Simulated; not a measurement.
# What ZrPbO3 (model cell, started as cubic perovskite with Zr in the octahedra) distorts into, part 2 of 2

Wanted: the energy along a soft mode of ZrPbO3 (model cell, started as cubic perovskite with Zr in the octahedra) and the structure at the end.

DFT PBEsol, scalar-relativistic, plane waves, PAW; PAW set soft_1.

So far, highest frequency on the path or at a solved wavevector (cm⁻¹): step 2 (phonons on a q mesh) 834. Also lowest frequency on the path (cm⁻¹): step 2 -182.

## 6. Relaxation from the frozen mode

Starting from the lowest point found, all atoms and the cell are let go, so that strain and other modes of the same symmetry can join in.

Contents of input.yaml:

```yaml
crystal:
  lattice:
    - [-4.1411122054, 0.0, 0.0]
    - [0.0, -4.1411122054, -4.1411122054]
    - [0.0, -4.1411122054, 4.1411122054]
  atoms:
    - { symbol: Pb, position: [0.0, 0.5, 0.5] }
    - { symbol: Pb, position: [0.0, 0.0, 0.0] }
    - { symbol: Zr, position: [0.5, 0.0, 0.5] }
    - { symbol: Zr, position: [0.5, 0.5, 0.0] }
    - { symbol: O, position: [0.5, 0.1956667705, 0.1956667705] }
    - { symbol: O, position: [0.5, 0.8043332295, 0.8043332295] }
    - { symbol: O, position: [0.5, 0.3043332295, 0.6956667705] }
    - { symbol: O, position: [0.5, 0.6956667705, 0.3043332295] }
    - { symbol: O, position: [0.0, 0.0, 0.5] }
    - { symbol: O, position: [0.0, 0.5, 0.0] }
kpoints:
  mp_grid: { grid: [8, 6, 6] }
hamiltonian:
  xc: pbesol
  pseudopotentials: { kind: paw, paw: { folder: soft_1 }, xc_functional: pbe }
scf:
  occupations: { method: fixed }
output:
  forces: true
  stress: true
  eigenvalues: true
relax:
  adjacent_minimum: "off"
  f_tol: 0.002
  max_steps: 120
  cell: { stress_tol: 0.03 }
```

Launch:

```
> dft run input.yaml --threads 8 --pin off --max-ram 16384MiB --backend cpu --events-out ev --progress --plain --runs-dir out
```

Numbers of over 12 decimals in the logs are rounded to 6 here.

Output:

```text
[...]
Crystal: 10 atoms, lattice volume = 142.030 Å³
Basis set: ecut = 420 eV, 2729 PW (Γ), exchange–correlation on 60×80×80 points (8 copies of the dense FFT grid, shifted against one another)
Bands: 54, of which v1, the nominal top of the filled ones, is band 44 counted from 1 (43 counted from 0)
Symmetry: 16 space group operations
[...]
k-points: 50 of 288
[...]
SCF iter   1: F=—  HF=-35148.450596 eV  |F-HF|=—  |Δ(HF+E_count)|=         —  Δρ=5.12e-2  dr2=6.29e0  ethr=3.10e-3  ⟨swp⟩=4.9  Hψ=8731  notcnv=0  defer=342
[...]
SCF iter   9: F=-35146.418568 eV  HF=-35146.418568 eV  |F-HF|=5.52e-9  |Δ(HF+E_count)|=   3.27e-7  Δρ=4.09e-6  dr2=2.84e-8  ethr=1.14e-10  ⟨swp⟩=12.4  Hψ=14826  notcnv=0
SCF 1 converged in 9 iterations: F = -35146.418568 eV  dr2 = 2.84e-8
[...]
relax step   1: F+E_penalty+E_count = -35146.41856837 eV  Δ(F+E_penalty+E_count) = +0.000e0 eV  max|allowed force component| = 1.270e-1 eV/Å  Δτ_max = 0.0000 Å  P = -2.508 GPa  Ω = 142.030 Å³  (9 SCF iters, dr2 threshold 1.00e-7 eV, accepted)
Crystal: 10 atoms, lattice volume = 138.410 Å³
Basis set: ecut = 420 eV, 2713 PW (Γ), exchange–correlation on 60×80×80 points (8 copies of the dense FFT grid, shifted against one another)
[...]
iter 1 solved again at ethr=3.04e-5 eV; its pass at ethr=3.10e-3 eV (dr2=2.68e-2 eV) is discarded
[...]
SCF iter   6: F=-35146.473197 eV  HF=-35146.473196 eV  |F-HF|=2.50e-7  |Δ(HF+E_count)|=   5.85e-7  Δρ=2.25e-5  dr2=6.63e-7  ethr=1.14e-9  ⟨swp⟩=11.4  Hψ=17806  notcnv=0
SCF 2 converged in 6 iterations: F = -35146.473197 eV  dr2 = 6.63e-7
relax step   2: F+E_penalty+E_count = -35146.47319669 eV  Δ(F+E_penalty+E_count) = -5.463e-2 eV  max|allowed force component| = 2.718e-2 eV/Å  Δτ_max = 0.0051 Å  P = +1.573 GPa  Ω = 138.410 Å³  energy of the carried Pulay correction = +7.484e-3 eV  (6 SCF iters, dr2 threshold 1.00e-6 eV, accepted)
Crystal: 10 atoms, lattice volume = 139.472 Å³
[...]
SCF iter   6: F=-35146.480319 eV  HF=-35146.480319 eV  |F-HF|=2.42e-8  |Δ(HF+E_count)|=   4.08e-8  Δρ=8.16e-6  dr2=7.32e-8  ethr=1.14e-9  ⟨swp⟩=4.3  Hψ=8418  notcnv=0
SCF 3 converged in 6 iterations: F = -35146.480319 eV  dr2 = 7.32e-8
relax step   3: F+E_penalty+E_count = -35146.48031927 eV  Δ(F+E_penalty+E_count) = -7.123e-3 eV  max|allowed force component| = 7.377e-3 eV/Å  Δτ_max = 0.0051 Å  P = +0.188 GPa  Ω = 139.472 Å³  energy of the carried Pulay correction = +5.269e-3 eV  (6 SCF iters, dr2 threshold 1.00e-6 eV, accepted)
[...]
relax step   4: F+E_penalty+E_count = -35146.48042318 eV  Δ(F+E_penalty+E_count) = -1.039e-4 eV  max|allowed force component| = 6.610e-4 eV/Å  Δτ_max = 0.0007 Å  P = +0.013 GPa  Ω = 139.599 Å³  energy of the carried Pulay correction = +5.005e-3 eV  (4 SCF iters, dr2 threshold 6.59e-7 eV, accepted)
[...]
relax step   5: F+E_penalty+E_count = -35146.47650347 eV  Δ(F+E_penalty+E_count) = +3.920e-3 eV  max|allowed force component| = 4.412e-4 eV/Å  Δτ_max = 0.0000 Å  P = -0.043 GPa  Ω = 139.599 Å³  stress off target by 8.16e-2 GPa  SCF on the basis re-selected at this cell (its energy is not comparable with the rows above)  (7 SCF iters)
[...]
relax step   6: F+E_penalty+E_count = -35146.47650942 eV  Δ(F+E_penalty+E_count) = -5.955e-6 eV  max|allowed force component| = 5.289e-3 eV/Å  Δτ_max = 0.0020 Å  P = -0.064 GPa  Ω = 139.597 Å³  energy of the carried Pulay correction = +5.582e-6 eV  (5 SCF iters, dr2 threshold 1.67e-8 eV, accepted)
[...]
relax step   7: F+E_penalty+E_count = -35146.47664374 eV  Δ(F+E_penalty+E_count) = -1.343e-4 eV  max|allowed force component| = 5.794e-5 eV/Å  Δτ_max = 0.0008 Å  P = +0.003 GPa  Ω = 139.547 Å³  energy of the carried Pulay correction = +1.099e-4 eV  (5 SCF iters, dr2 threshold 2.47e-8 eV, accepted)
[...]
SCF iter   5: F=-35146.476541 eV  HF=-35146.476541 eV  |F-HF|=1.46e-11  |Δ(HF+E_count)|=  8.73e-11  Δρ=1.96e-7  dr2=1.60e-11  ethr=1.00e-12  ⟨swp⟩=10.3  Hψ=15234  notcnv=0
SCF 8 converged in 5 iterations: F = -35146.476541 eV  dr2 = 1.60e-11
relax step   8: F+E_penalty+E_count = -35146.47654094 eV  Δ(F+E_penalty+E_count) = +1.028e-4 eV  max|allowed force component| = 5.374e-5 eV/Å  Δτ_max = 0.0000 Å  P = +0.002 GPa  Ω = 139.547 Å³  stress off target by 2.72e-3 GPa  SCF on the basis re-selected at this cell (its energy is not comparable with the rows above)  (5 SCF iters)
[...]
SCF converged after 5 iterations
Free energy (F): -35146.476541 eV
[...]
Internal energy: -35146.476541 eV  (E = F + TS)
E sigma→0 (E₀):  -35146.476541 eV
Fermi energy:    10.310274 eV
[...]
--- Forces (eV/Å), atoms counted from 1 ---
  atom   1  Pb     0.00000000     0.00000000    -0.00000000
  atom   2  Pb    -0.00000000     0.00000000    -0.00000000
  atom   3  Zr     0.00000000    -0.00000000    -0.00000000
  atom   4  Zr     0.00000000    -0.00000000     0.00000000
  atom   5  O     -0.00000000     0.00005374    -0.00000000
  atom   6  O     -0.00000000    -0.00005374     0.00000000
  atom   7  O      0.00000000    -0.00000000    -0.00005374
  atom   8  O     -0.00000000     0.00000000     0.00005374
  atom   9  O     -0.00000000    -0.00000000     0.00000000
  atom  10  O      0.00000000     0.00000000     0.00000000
  max |Σ_I F_I| component: 2.01e-18 eV/Å
--- Stress (GPa, compression-positive) ---
        0.002719       0.000000       0.000000
        0.000000       0.001666      -0.000000
        0.000000      -0.000000       0.001666
  P = ⅓ Tr σ = 0.0020 GPa (0.020 kbar)
--- Band table (eV; the first three rows and the last of 50) ---
  k-point 0: bands = [... 40 lower, 9.2684, 9.4269, 9.4269, 9.5842, 13.4162, 13.4162, 13.7977, 14.5638, ... 6 higher]
  k-point 1: bands = [... 40 lower, 9.1126, 9.2375, 9.2494, 9.7249, 13.5300, 13.5473, 13.9721, 14.2874, ... 6 higher]
  k-point 2: bands = [... 40 lower, 8.9889, 9.1614, 9.4548, 9.7964, 13.8240, 13.8711, 13.8986, 14.1750, ... 6 higher]
  k-point 49: bands = [... 40 lower, 9.0176, 9.0176, 9.9409, 9.9409, 13.4323, 13.4323, 15.3884, 15.3884, ... 6 higher]
--- Relaxed structure (6 steps of the walk, 6 accepted, 2 SCFs on fresh bases) ---
  F+E_penalty+E_count = -35146.47654094 eV   max|allowed force component| = 5.374e-5 eV/Å   (the final SCF, on the basis selected at the relaxed cell)
  cell:  # Å, volume = 139.5471 Å³
    - [-4.186264, 0, 0]
    - [0, -4.082556, -4.082556]
    - [0, -4.082556, 4.082556]
  atoms:
    - { symbol: Pb, position: [0, 0.500000, 0.500000] }
    - { symbol: Pb, position: [0, 0, 0] }
    - { symbol: Zr, position: [0.500000, 0.0, 0.500000] }
    - { symbol: Zr, position: [0.500000, 0.500000, 0.0] }
    - { symbol: O, position: [0.500000, 0.195618, 0.195618] }
    - { symbol: O, position: [0.500000, 0.804382, 0.804382] }
    - { symbol: O, position: [0.500000, 0.304382, 0.695618] }
    - { symbol: O, position: [0.500000, 0.695618, 0.304382] }
    - { symbol: O, position: [0, 0.0, 0.500000] }
    - { symbol: O, position: [0, 0.500000, 0.0] }
```

The job ended after 23 s (8 threads of Arm Neoverse V2, shared host; peak memory 0.82 GiB; 2.9 min of CPU time).

The steps of the relaxation:

```tsv
step	energy less that of the first step (eV)	largest force component (eV/Å)	pressure (GPa)	volume (Å³)
1	0.0000	0.1270	-2.51	142.03
2	-0.0546	0.0272	1.57	138.41
3	-0.0618	0.0074	0.19	139.47
4	-0.0619	0.0007	0.01	139.60
5*	-0.0579	0.0004	-0.04	139.60
6	-0.0579	0.0053	-0.06	139.60
7	-0.0581	0.0001	0.00	139.55
8*	-0.0580	0.0001	0.00	139.55
```

Relaxation steps marked * repeat the geometry before them on a plane-wave basis chosen anew for their cell, so energy and pressure can jump there.

Forces are held to the 16 operations that the run works with; a distortion that breaks them can't arise in this run.

```tsv
cell as run	before	after	change
a (Å)	4.141	4.186	+1.1 %
b (Å)	5.856	5.774	-1.4 %
c (Å)	5.856	5.774	-1.4 %
volume (Å³/atom)	14.20	13.95	-1.7 %
```

This step gave:

| Property | Result |
| --- | --- |
| pressure | 0.002017 GPa |
| gap on the k-mesh | 2.038 eV |
| volume per atom | 13.95 Å³ |

The distorted start has space group P4/mbm; the relaxation ends in P4/mbm.

## 7. The new phase in its own primitive cell

The relaxed structure is symmetrised, reduced to its primitive cell and relaxed tightly, as its phonons need.

Contents of input.yaml:

```yaml
crystal:
  lattice:
    - [5.7736057565, 0.0, 0.0]
    - [0.0, 5.7736057565, 0.0]
    - [0.0, 0.0, 4.1862639822]
  atoms:
    - { symbol: Pb, position: [0.5, 0.0, 0.0] }
    - { symbol: Pb, position: [0.0, 0.5, 0.0] }
    - { symbol: Zr, position: [0.0, 0.0, 0.5] }
    - { symbol: Zr, position: [0.5, 0.5, 0.5] }
    - { symbol: O, position: [0.1956181689, 0.6956181689, 0.5] }
    - { symbol: O, position: [0.8043818311, 0.3043818311, 0.5] }
    - { symbol: O, position: [0.3043818311, 0.1956181689, 0.5] }
    - { symbol: O, position: [0.6956181689, 0.8043818311, 0.5] }
    - { symbol: O, position: [0.0, 0.0, 0.0] }
    - { symbol: O, position: [0.5, 0.5, 0.0] }
kpoints:
  mp_grid: { grid: [6, 6, 8] }
hamiltonian:
  xc: pbesol
  pseudopotentials: { kind: paw, paw: { folder: soft_1 }, xc_functional: pbe }
scf:
  occupations: { method: fixed }
output:
  forces: true
  stress: true
  eigenvalues: true
relax:
  adjacent_minimum: "off"
  f_tol: 0.001
  max_steps: 60
  cell: { stress_tol: 0.01 }
```

Output:

```text
[...]
Crystal: 10 atoms, lattice volume = 139.547 Å³
Basis set: ecut = 420 eV, 2729 PW (Γ), exchange–correlation on 80×80×60 points (8 copies of the dense FFT grid, shifted against one another)
Bands: 54, of which v1, the nominal top of the filled ones, is band 44 counted from 1 (43 counted from 0)
Symmetry: 16 space group operations
[...]
k-points: 50 of 288
[...]
- { symbol: Zr, position: [0.0, 0.0, 0.500000] }
    - { symbol: Zr, position: [0.5, 0.5, 0.500000] }
    - { symbol: O, position: [0.1956181689, 0.6956181689, 0.500000] }
    - { symbol: O, position: [0.8043818311, 0.3043818311, 0.500000] }
    - { symbol: O, position: [0.3043818311, 0.1956181689, 0.500000] }
    - { symbol: O, position: [0.6956181689, 0.8043818311, 0.500000] }
    - { symbol: O, position: [0.0, 0.0, 0.0] }
    - { symbol: O, position: [0.5, 0.5, 0.0] }
[key lines of the parts left out:]
SCF converged after 7 iterations
Free energy (F): -35146.476541 eV
Fermi energy:    10.310274 eV
P = ⅓ Tr σ = 0.0020 GPa (0.020 kbar)
```

Elapsed: 6.5 s, on 8 threads; peak memory 0.8 GiB.

Little changed from the start: no atom moved by 0.005 Å and no cell edge by 0.1 %.

Numbers from this step:

```
pressure           : 0.002020 GPa
direct gap on mesh : 2.190 eV
```

The largest force component left is 0.038 meV/Å and the pressure is 0.002 GPa, within the tolerances set. The cell now holds 13.95 Å³/atom.

## 8. The phases reached

The phases reached along the modes that were followed are set side by side.

Energies are those of the first relaxation, on the mesh of the frozen mode; space group, volume and gap are those of the last relaxation. Phases, by row:

```tsv
mode frozen in	space group	energy from parent (meV/atom)	volume (Å³/atom)	gap on mesh (eV)	lowest zone-centre optical mode (cm⁻¹)	largest shift (Å)
parent	Pm-3m	0	14.2	2.34	–	–
q = (-0.5, -0.5, -0.5), 182i cm⁻¹	I4/mcm	-37.59	13.93	2.046	-97.2	0.456
q = (-0.5, -0.5, -0.5), 182i cm⁻¹	R-3c	-43.29	13.95	2.691	-78.9	0.39
q = (-0.5, -0.5, -0.5), 182i cm⁻¹	Imma	-46.33	13.95	2.052	-58.4	0.455
q = (0, -0.5, -0.5), 177i cm⁻¹	P4/mbm	-33.32	13.95	2.038	–	0.444
```

## 9. Outcome

```yaml
unstable_mode_of_the_parent: q = (0, -0.5, -0.5), 177i cm⁻¹
depth_at_the_lowest_point_sampled: 27.5 meV/atom
largest_atomic_shift_at_that_point: 0.45 Å
space_group_reached_within_0p01_a: P4/mbm
energy_gained_over_the_parent_first_relaxation_on_the_mesh_of_the_frozen_mode: 33.3 meV/atom
volume_per_atom_phase_reached: 14.0 Å³
gap_on_the_k_mesh_phase_reached: 2.04 eV
```

What this shows: Along this mode the structure falls into P4/mbm, 33.3 meV/atom below the parent. At the parent's cell the well is 27.52 meV/atom deep on the steps tried, with its lowest point at a shift of 0.45 Å. Relaxing atoms and cell changes the gain by +5.80 meV/atom against the lowest step (energies at zero smearing). The modes of the phase reached were not computed on this path. Of the 4 patterns followed to their end from this parent, this one ends 13.0 meV/atom above the lowest, Imma. Each path keeps the symmetry of its pattern, so a lower phase may lie along a pattern not tried. The q mesh stands for a supercell only 8.3 Å across, so branches between the solved wavevectors are rough. Spin-orbit coupling is left out, which can matter for the heavy elements here. The PAW files were made for PBE and serve the other functionals too. The starting cell was built on a prototype and not taken from a measurement, so the phase need not exist.

[Logs are printed without paths, hosts, clocks, repeated set-up lines and the standing remarks that a program may print on its own settings, such as how far it seeks lower states.]

[Hosts, paths, dates, database ids (printed as entryN), source tags and the programs' standing remarks are cut or masked in the printed files.]
